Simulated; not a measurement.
# Simulated STM of Cl-SnSn-Cl chair, 3 layers, AB

Wanted: filled- and empty-state images of Cl-SnSn-Cl chair, 3 layers, AB.

Program: an electronic-structure code. Level of theory: plane-wave DFT, PBE-D3(BJ), built-in PAW, in the first sound run; inputs show where later runs differ. Results are calculated unless marked as measured.

**1. Set-up**

The cell holds 12 atoms: 6 Cl and 6 Sn. Its edges and angles: a = 4.587 Å, b = 4.587 Å, c = 77.840 Å, α = 90.0°, β = 90.0°, γ = 120.0°. Vacuum lies along c.

**2. Relaxation**

The starting cell is a guess, so the in-plane lattice and the atoms are relaxed first, with the slab cut off from its images along the normal.

input.yaml reads:

```yaml
crystal:
  lattice:
    - [4.587, 0.0, 0.0]
    - [-2.2935, 3.9724585272, 0.0]
    - [0.0, 0.0, 77.8399999985]
  atoms:
    - { symbol: Cl, position: [0.6666666667, 0.3333333333, 0.3494347379] }
    - { symbol: Sn, position: [0.6666666667, 0.3333333333, 0.3803956834] }
    - { symbol: Sn, position: [0.3333333333, 0.6666666667, 0.3923004454] }
    - { symbol: Cl, position: [0.3333333333, 0.6666666667, 0.4232613909] }
    - { symbol: Cl, position: [0.0, 0.0, 0.4630866735] }
    - { symbol: Sn, position: [0.0, 0.0, 0.494047619] }
    - { symbol: Sn, position: [0.6666666667, 0.3333333333, 0.505952381] }
    - { symbol: Cl, position: [0.6666666667, 0.3333333333, 0.5369133265] }
    - { symbol: Cl, position: [0.6666666667, 0.3333333333, 0.5767386091] }
    - { symbol: Sn, position: [0.6666666667, 0.3333333333, 0.6076995546] }
    - { symbol: Sn, position: [0.3333333333, 0.6666666667, 0.6196043166] }
    - { symbol: Cl, position: [0.3333333333, 0.6666666667, 0.6505652621] }
  periodic: [true, true, false]
kpoints:
  mp_grid: { grid: [7, 7, 1] }
hamiltonian:
  xc: pbe
  dispersion: d3bj
scf:
  occupations: { method: fermi_dirac, width: 0.05 }
  convergence: { dr2_threshold: 1.0e-09 }
relax:
  f_tol: 0.015
  max_steps: 90
  cell: {}
output:
  write_potential: true
  write_density: true
  volumetric_format: npy
```

The run is started by

```
dft run input.yaml --threads 4 --pin off --max-ram 6144MiB --backend cpu --events-out ev --progress --plain --runs-dir out
```

Numbers of over 12 decimals in the logs are rounded to 6 here.

The log of the run:

```text
Warning: relax.cell: scf.convergence.dr2_threshold = 1e-9 eV is looser than the 1.0731210364e-10 eV advised for a relaxation that steers and ends on the stress (1e-10 eV for each atom of the cell: 12, times the square of relax.cell.stress_2d_tol = 0.05 N/m over 33.4 Å (the atoms' height at the walk's start and 5 Å past either face), 1.495e-2 GPa, over a crystal's default 0.05). What an SCF threshold leaves in a stress goes as its square root, and in the free energy as the threshold itself, and one threshold admits the most on a small cell: [figures from the program's tests cut] Set scf.convergence.dr2_threshold to 1.0731210364e-10 eV or tighter. [rest of the remark cut]
Engine: dft, aarch64-unknown-linux-gnu
Pseudopotentials: kind: paw
Pseudopotential: Cl, paw, valence charge 7, recommended cutoff 420 eV (normal), Cl.paw
Pseudopotential: Sn, paw, valence charge 14, recommended cutoff 420 eV (normal), Sn.paw
Functional definition: PBE
  parameter kappa = 0.804
  parameter beta = 0.066725
  exchange = pbe_x(kappa = kappa, mu = beta*pi^2/3)
  correlation = pbe_c(beta = beta)
Crystal: 12 atoms, lattice volume = 1418.375 Å³
Basis set: ecut = 420 eV, 27951 PW (Γ), exchange–correlation on 64×64×1080 points (8 copies of the dense FFT grid, shifted against one another)
Bands: 76, of which v1, the nominal top of the filled ones, is band 63 counted from 1 (62 counted from 0)
Symmetry: 6 space group operations
Space group: P3m1 (ITA 156), of the structure as read, at distance tolerance 1.1e-4 Å
k-points: 8 of 49 (time reversal used)
Non-local potential: Cl, projectors of the file, l = 0: 2, l = 1: 2, l = 2: 2
Non-local potential: Sn, projectors of the file, l = 0: 2, l = 1: 2, l = 2: 2, l = 3: 2
PAW form: soft (Blöchl's): semilocal exchange-correlation on the pseudo side does not see the compensation charge
PAW one-centre angular grid: Cl, 110 points (default); XC on 64 Gauss nodes
PAW one-centre angular grid: Sn, 590 points (default); XC on 64 Gauss nodes
Initial density: superposition of atomic densities (neutral atoms: chi_scale 0, normalization atom), corrected by the library's trained network
Initial wavefunctions: pseudopotential atomic-orbital guess
Functional: x = pbe(κ = 0.804, μ = 0.219515), c = pbe(β = 0.066725)
SCF iter   1: F=—  HF=-42630.568636 eV  |F-HF|=—  |Δ(HF+E_count)|=         —  Δρ=2.15e-3  dr2=3.53e-1  ethr=1.77e-3  ⟨swp⟩=14.8  Hψ=3804  notcnv=0  defer=7
preconditioner: auto → LDOS  [insulator: Δε(μ)=0.156 eV  Ē_g=6.810 eV  σ=0.050 eV  W_gap=0.53  n_scr=182 (ndim 8)  ℏωp=7.2 eV  f_vac=0.681  D(μ)=0.73/eV (n_scr^D=6)  ε∞_Penn≈2.1  β→1.0]
SCF iter   2: F=—  HF=-42630.720101 eV  |F-HF|=—  |Δ(HF+E_count)|=   1.51e-1  Δρ=4.19e-3  dr2=9.83e-1  ethr=2.80e-4  ⟨swp⟩=5.0  Hψ=1379  notcnv=0  defer=29  recentre
SCF iter   3: F=—  HF=-42630.492696 eV  |F-HF|=—  |Δ(HF+E_count)|=   2.27e-1  Δρ=2.74e-4  dr2=3.76e-3  ethr=2.80e-4  ⟨swp⟩=3.9  Hψ=1091  notcnv=0  defer=29
SCF iter   4: F=—  HF=-42630.493217 eV  |F-HF|=—  |Δ(HF+E_count)|=   5.21e-4  Δρ=1.29e-4  dr2=3.44e-4  ethr=2.98e-6  ⟨swp⟩=3.4  Hψ=1436  notcnv=0  defer=29
SCF iter   5: F=—  HF=-42630.493252 eV  |F-HF|=—  |Δ(HF+E_count)|=   3.46e-5  Δρ=4.30e-5  dr2=8.24e-5  ethr=2.73e-7  ⟨swp⟩=3.2  Hψ=1105  notcnv=0  defer=29
SCF iter   6: F=—  HF=-42630.493280 eV  |F-HF|=—  |Δ(HF+E_count)|=   2.89e-5  Δρ=2.21e-5  dr2=3.82e-5  ethr=6.54e-8  ⟨swp⟩=3.4  Hψ=1231  notcnv=0  defer=29
SCF iter   7: F=—  HF=-42630.493270 eV  |F-HF|=—  |Δ(HF+E_count)|=   1.04e-5  Δρ=6.25e-6  dr2=1.06e-6  ethr=3.03e-8  ⟨swp⟩=2.5  Hψ=741  notcnv=0  defer=29
SCF iter   8: F=—  HF=-42630.493659 eV  |F-HF|=—  |Δ(HF+E_count)|=   3.89e-4  Δρ=2.26e-6  dr2=1.77e-7  ethr=8.39e-10  ⟨swp⟩=3.2  Hψ=1287  notcnv=0  defer=29
SCF iter   9: F=—  HF=-42630.493659 eV  |F-HF|=—  |Δ(HF+E_count)|=   9.63e-8  Δρ=9.38e-7  dr2=2.91e-8  ethr=1.41e-10  ⟨swp⟩=3.5  Hψ=1236  notcnv=0  defer=29
SCF iter  10: F=—  HF=-42630.493659 eV  |F-HF|=—  |Δ(HF+E_count)|=   2.52e-8  Δρ=3.27e-7  dr2=1.99e-9  ethr=2.31e-11  ⟨swp⟩=2.9  Hψ=884  notcnv=0  defer=29
SCF iter  11: F=-42630.493659 eV  HF=-42630.493659 eV  |F-HF|=1.80e-9  |Δ(HF+E_count)|=   9.04e-9  Δρ=1.11e-7  dr2=3.30e-10  ethr=1.00e-12  ⟨swp⟩=11.5  Hψ=4585  notcnv=0
SCF 1 converged in 11 iterations: F = -42630.493659 eV  dr2 = 3.30e-10
  greatest PAW one-centre occupation: 0.991 electrons in one spin orbital (limit 2), on the Sn atom at site 10 (counted from 0), in its partial waves of l = 2
relax step   1: F+E_penalty+E_count = -42630.49365892 eV  Δ(F+E_penalty+E_count) = +0.000e0 eV  max|allowed force component| = 7.776e-1 eV/Å  Δτ_max = 0.0000 Å  P = +4.925 N/m  Ω = 1418.375 Å³  fix = [c, alpha, beta]  reactions: c +0.000 N/m  (11 SCF iters, accepted)
Crystal: 12 atoms, lattice volume = 1485.997 Å³
Basis set: ecut = 420 eV, 29019 PW (Γ), exchange–correlation on 64×64×1080 points (8 copies of the dense FFT grid, shifted against one another)
Initial density: handed on by an earlier stage of this run
Initial wavefunctions: those handed on with the density
iter 1 solved again at ethr=2.39e-4 eV; its pass at ethr=3.10e-3 eV (dr2=3.01e-1 eV) is discarded
SCF iter   1: F=—  HF=-42630.948893 eV  |F-HF|=—  |Δ(HF+E_count)|=         —  Δρ=5.17e-3  dr2=3.12e-1  ethr=2.39e-4  ⟨swp⟩=4.9  Hψ=3948  notcnv=0
preconditioner: auto → LDOS  [insulator: Δε(μ)=1.341 eV  Ē_g=7.112 eV  σ=0.050 eV  W_gap=0.59  n_scr=182 (ndim 8)  ℏωp=7.1 eV  f_vac=0.700  D(μ)=1.64/eV (n_scr^D=10)  ε∞_Penn≈2.0  β→1.0]
SCF iter   2: F=—  HF=-42631.000790 eV  |F-HF|=—  |Δ(HF+E_count)|=   5.19e-2  Δρ=3.59e-3  dr2=3.93e-1  ethr=2.39e-4  ⟨swp⟩=5.1  Hψ=1173  notcnv=0  defer=1
SCF iter   3: F=—  HF=-42630.878424 eV  |F-HF|=—  |Δ(HF+E_count)|=   1.22e-1  Δρ=7.21e-4  dr2=9.97e-3  ethr=2.39e-4  ⟨swp⟩=4.6  Hψ=1287  notcnv=0  defer=4
SCF iter   4: F=—  HF=-42630.877565 eV  |F-HF|=—  |Δ(HF+E_count)|=   8.59e-4  Δρ=1.98e-4  dr2=6.85e-4  ethr=7.91e-6  ⟨swp⟩=2.8  Hψ=1106  notcnv=0  defer=4
SCF iter   5: F=—  HF=-42630.877252 eV  |F-HF|=—  |Δ(HF+E_count)|=   3.14e-4  Δρ=3.98e-5  dr2=1.81e-5  ethr=5.43e-7  ⟨swp⟩=3.1  Hψ=1357  notcnv=0  defer=4
SCF iter   6: F=—  HF=-42630.877276 eV  |F-HF|=—  |Δ(HF+E_count)|=   2.41e-5  Δρ=1.41e-5  dr2=5.00e-6  ethr=1.44e-8  ⟨swp⟩=3.0  Hψ=1341  notcnv=0  defer=4
SCF iter   7: F=—  HF=-42630.877660 eV  |F-HF|=—  |Δ(HF+E_count)|=   3.84e-4  Δρ=5.45e-6  dr2=3.93e-7  ethr=3.97e-9  ⟨swp⟩=2.8  Hψ=1217  notcnv=0  defer=4
SCF iter   8: F=—  HF=-42630.877660 eV  |F-HF|=—  |Δ(HF+E_count)|=   3.83e-7  Δρ=1.73e-6  dr2=3.56e-8  ethr=3.12e-10  ⟨swp⟩=3.0  Hψ=1327  notcnv=0  defer=4
[...]
relax step   8: F+E_penalty+E_count = -42631.07897533 eV  Δ(F+E_penalty+E_count) = -8.196e-4 eV  max|allowed force component| = 2.101e-2 eV/Å  Δτ_max = 0.0608 Å  P = +0.027 N/m  Ω = 1595.197 Å³  energy of the carried Pulay correction = -5.941e-3 eV  fix = [c, alpha, beta]  reactions: c +0.000 N/m  (9 SCF iters, accepted)
relax step   9: F+E_penalty+E_count = -42631.07905173 eV  Δ(F+E_penalty+E_count) = -7.639e-5 eV  max|allowed force component| = 8.714e-3 eV/Å  Δτ_max = 0.0225 Å  P = +0.030 N/m  Ω = 1595.186 Å³  energy of the carried Pulay correction = -5.941e-3 eV  fix = [c, alpha, beta]  reactions: c +0.000 N/m  (8 SCF iters, accepted)
relax step  10: F+E_penalty+E_count = -42631.08669858 eV  Δ(F+E_penalty+E_count) = -7.647e-3 eV  max|allowed force component| = 6.481e-3 eV/Å  Δτ_max = 0.0000 Å  P = +0.051 N/m  Ω = 1595.186 Å³  fix = [c, alpha, beta]  reactions: c +0.000 N/m  stress off target by 5.12e-2 N/m on what of the cell is left free  SCF on the basis re-selected at this cell (its energy is not comparable with the rows above)  (5 SCF iters)
relax step  11: F+E_penalty+E_count = -42631.08668039 eV  Δ(F+E_penalty+E_count) = +1.819e-5 eV  max|allowed force component| = 4.655e-3 eV/Å  Δτ_max = 0.0117 Å  P = -0.016 N/m  Ω = 1596.972 Å³  energy of the carried Pulay correction = -5.544e-5 eV  fix = [c, alpha, beta]  reactions: c -0.000 N/m  (8 SCF iters, accepted)
iter 1 solved again at ethr=6.70e-7 eV; its pass at ethr=3.10e-3 eV (dr2=8.44e-4 eV) is discarded
SCF iter   1: F=—  HF=-42631.086665 eV  |F-HF|=—  |Δ(HF+E_count)|=         —  Δρ=1.73e-6  dr2=2.43e-8  ethr=6.70e-7  ⟨swp⟩=5.2  Hψ=5770  notcnv=0
eigensolver tolerance schedule: the retry pair's looser diagonalisation over-reported the residual by 34697.21 of it (diagonalisation noise at an unbounded share of the residual, at the tolerance the schedule requests for it); recorded, not acted on — ethr = c·dr2/N_el stays at c = 1.0e-1
preconditioner: auto → LDOS  [metal: Δε(μ)=0.024 eV  Ē_g=6.847 eV  σ=0.050 eV  W_gap=0.12  n_scr=194 (ndim 8)  ℏωp=6.8 eV  f_vac=0.710  D(μ)=1.36/eV (n_scr^D=8)  β→1.0]
SCF iter   2: F=—  HF=-42631.086734 eV  |F-HF|=—  |Δ(HF+E_count)|=   6.89e-5  Δρ=2.08e-6  dr2=7.89e-8  ethr=1.93e-11  ⟨swp⟩=7.1  Hψ=2874  notcnv=0
SCF iter   3: F=—  HF=-42631.086734 eV  |F-HF|=—  |Δ(HF+E_count)|=   1.09e-8  Δρ=8.72e-7  dr2=5.99e-9  ethr=1.93e-11  ⟨swp⟩=2.6  Hψ=1002  notcnv=0
SCF iter   4: F=—  HF=-42631.086733 eV  |F-HF|=—  |Δ(HF+E_count)|=   6.00e-7  Δρ=6.11e-7  dr2=4.08e-9  ethr=4.76e-12  ⟨swp⟩=2.4  Hψ=820  notcnv=0
SCF iter   5: F=-42631.086734 eV  HF=-42631.086734 eV  |F-HF|=8.86e-8  |Δ(HF+E_count)|=   5.18e-7  Δρ=8.12e-8  dr2=1.21e-10  ethr=1.00e-12  ⟨swp⟩=16.2  Hψ=5262  notcnv=0
SCF 12 converged in 5 iterations: F = -42631.086734 eV  dr2 = 1.21e-10
relax step  12: F+E_penalty+E_count = -42631.08673373 eV  Δ(F+E_penalty+E_count) = -5.335e-5 eV  max|allowed force component| = 4.649e-3 eV/Å  Δτ_max = 0.0000 Å  P = -0.016 N/m  Ω = 1596.972 Å³  fix = [c, alpha, beta]  reactions: c -0.000 N/m  stress off target by 1.56e-2 N/m on what of the cell is left free  SCF on the basis re-selected at this cell (its energy is not comparable with the rows above)  (5 SCF iters)
basis re-selected at this cell: Δ(F+E_penalty+E_count) = -5.335e-5 eV, ΔP = -0.000 N/m vs the last step (what re-selecting the basis moved, of the pressure what is left beyond the Pulay correction that the steps carried, after the strain that the cell walked since its last selection, with what the two solves' SCF thresholds leave and, on support functions, any second-order correction that the steps lacked; it is no m [...]
WARN: The output density's exchange-correlation potential varies sharply where the density is thin. Do not read a vacuum level from v_tot or v_xc, or from such a field of the output density. On a cell that repeats whose density bears no net charge and no dipole along the vacuum's axis use v_es (v_loc + v_h of the components); under efield.dipole_correction with no amplitude use v_es + v_field, which holds any externa [...]
SCF converged after 5 iterations
Free energy (F): -42631.086734 eV
Harris-Foulkes:  -42631.086734 eV  (|F-HF|=8.86e-8)
Internal energy: -42631.075964 eV  (E = F + TS)
E sigma→0 (E₀):  -42631.081349 eV
Entropy (-TS):   -0.010769 eV (-0.897 meV/atom)
Fermi energy:    -6.409525 eV
--- Per-component energies (eV) ---
  E_band       = -2438.458289
  E_kinetic    = 2079.926501
  E_local      = -806089.327221  (includes V_loc(G=0)·N_el)
  E_nonlocal   = -20.244634
  E_hartree    = 402506.887902
  E_xc         = -2929.749519
  E_vxc        = -1297.334297  (∫ρ·V_xc dr)
  E_paw        = -28781.319524  (= ΣΔE_a)
  E_vpaw       = -2125.254118  (= ΣTr[D̂ρ^β])
  E_aug_tail   = 0.000540  (compensation charges beyond the density's cutoff)
  E_ewald      = 390604.530684
  E_disp       = -1.780694  (pairwise vdW)
  E_smearing   = -0.010769  (= −TS)
  E_closure    = 0.000000  (closes the sum)
  Σ components = -42631.086734   (vs F -42631.086734, Δ=0.00e0)
--- Forces (eV/Å), atoms counted from 1 ---
  atom   1  Cl     0.00000000     0.00000000    -0.00044346
  atom   2  Sn     0.00000000     0.00000000     0.00296358
  atom   3  Sn     0.00000000    -0.00000000    -0.00160245
  atom   4  Cl     0.00000000    -0.00000000    -0.00161587
  atom   5  Cl     0.00000000     0.00000000     0.00367268
  atom   6  Sn     0.00000000     0.00000000     0.00227359
  atom   7  Sn    -0.00000000    -0.00000000    -0.00464933
  atom   8  Cl     0.00000000    -0.00000000     0.00150969
  atom   9  Cl     0.00000000     0.00000000    -0.00332014
  atom  10  Sn     0.00000000     0.00000000     0.00330169
  atom  11  Sn     0.00000000    -0.00000000    -0.00269403
  atom  12  Cl     0.00000000    -0.00000000     0.00060257
  max |Σ_I F_I| component: 1.48e-6 eV/Å
--- 2D stress c σ (N/m, compression-positive) ---
       -0.015551      -0.000000       0.000000
       -0.000000      -0.015551       0.000000
        0.000000       0.000000      -0.000000
  P = ½ c Tr σ = -0.0156 N/m
--- Band table (eV; the first three rows and the last of 8) ---
  k-point 0: bands = [... 59 lower, -6.8641, -6.4443, -6.4443, -6.4170, -6.4170, -6.3928, -6.3928, -4.6680, ... 9 higher]
  k-point 1: bands = [... 59 lower, -7.7335, -6.6602, -6.6289, -6.6005, -5.3774, -5.3616, -5.3498, -4.5062, ... 9 higher]
  k-point 2: bands = [... 59 lower, -8.1573, -7.0080, -6.9653, -6.9238, -5.0371, -5.0321, -5.0263, -4.0980, ... 9 higher]
  k-point 7: bands = [... 59 lower, -8.2921, -7.7051, -7.6918, -7.6899, -3.3964, -3.2930, -3.2074, -2.7943, ... 9 higher]
  the weakly bound empty levels are not read free of the cell's end (no_gap_told)
--- Relaxed structure (10 steps of the walk, 10 accepted, 2 SCFs on fresh bases) ---
  F+E_penalty+E_count = -42631.08673373 eV   max|allowed force component| = 4.649e-3 eV/Å   (the final SCF, on the basis selected at the relaxed cell)
  cell:  # Å, volume = 1596.9716 Å³
    - [4.867230, 0, 0]
    - [-2.433615, 4.215145, 0]
    - [0, 0, 77.8399999985]
  atoms:
    - { symbol: Cl, position: [0.666667, 0.333333, 0.359684] }
    - { symbol: Sn, position: [0.666667, 0.333333, 0.390150] }
    - { symbol: Sn, position: [0.333333, 0.666667, 0.398808] }
    - { symbol: Cl, position: [0.333333, 0.666667, 0.429256] }
    - { symbol: Cl, position: [-2.4671622769088904e-17, -1.8503717076816675e-17, 0.460672] }
    - { symbol: Sn, position: [-2.4671622769088904e-17, -1.8503717076816672e-17, 0.491123] }
    - { symbol: Sn, position: [0.666667, 0.333333, 0.499765] }
    - { symbol: Cl, position: [0.666667, 0.333333, 0.530228] }
    - { symbol: Cl, position: [0.666667, 0.333333, 0.575281] }
    - { symbol: Sn, position: [0.666667, 0.333333, 0.605740] }
    - { symbol: Sn, position: [0.333333, 0.666667, 0.614414] }
    - { symbol: Cl, position: [0.333333, 0.666667, 0.644880] }
```

Wall time 6.9 min (4 threads of Arm Neoverse V1, shared host); peak memory 2.8 GiB.

The steps of the relaxation:

```
step  energy less that of the first step (eV)  largest force component (eV/Å)  volume (Å³)
   1                                   0.0000                          0.7776      1418.37
   2                                  -0.3840                          0.2222      1486.00
   3                                  -0.5280                          0.3373      1563.00
   4                                  -0.5629                          0.1547      1584.94
   5                                  -0.5781                          0.0330      1599.85
   6                                  -0.5814                          0.0535      1601.09
   7                                  -0.5845                          0.0395      1598.35
   8                                  -0.5853                          0.0210      1595.20
   9                                  -0.5854                          0.0087      1595.19
 10*                                  -0.5930                          0.0065      1595.19
  11                                  -0.5930                          0.0047      1596.97
 12*                                  -0.5931                          0.0046      1596.97
```

Relaxation steps marked * repeat the geometry before them on a plane-wave basis chosen anew for their cell, so energy and pressure can jump there.

Forces are held to the 6 operations that the run works with; a distortion that breaks them can't arise in this run.

```
cell as run  before  after  change
      a (Å)   4.587  4.867  +6.1 %
      b (Å)   4.587  4.867  +6.1 %
```

The atoms that moved most (Å, along periodic axes as changes of fractional coordinates times the final cell, across vacuum about the mean position):

```
atom     dx     dy      dz  length
 Cl1  0.000  0.000   0.798   0.798
 Sn2  0.000  0.000   0.759   0.759
 Cl8  0.000  0.000  -0.520   0.520
 Sn3  0.000  0.000   0.507   0.507
 Sn7  0.000  0.000  -0.482   0.482
 Cl4  0.000  0.000   0.467   0.467
Cl12  0.000  0.000  -0.443   0.443
Sn11  0.000  0.000  -0.404   0.404
```

This step gave:

```
energy at zero smearing : -42631.0813 eV
```

The lattice constant a goes from 4.587 to 4.867 Å.

(Continued in part 2 of 3.)

[Logs are printed without paths, hosts, clocks, repeated set-up lines and the standing remarks that a program may print on its own settings, such as how far it seeks lower states.]

[Hosts, paths, dates, database ids (printed as entryN), source tags and the programs' standing remarks are cut or masked in the printed files.]
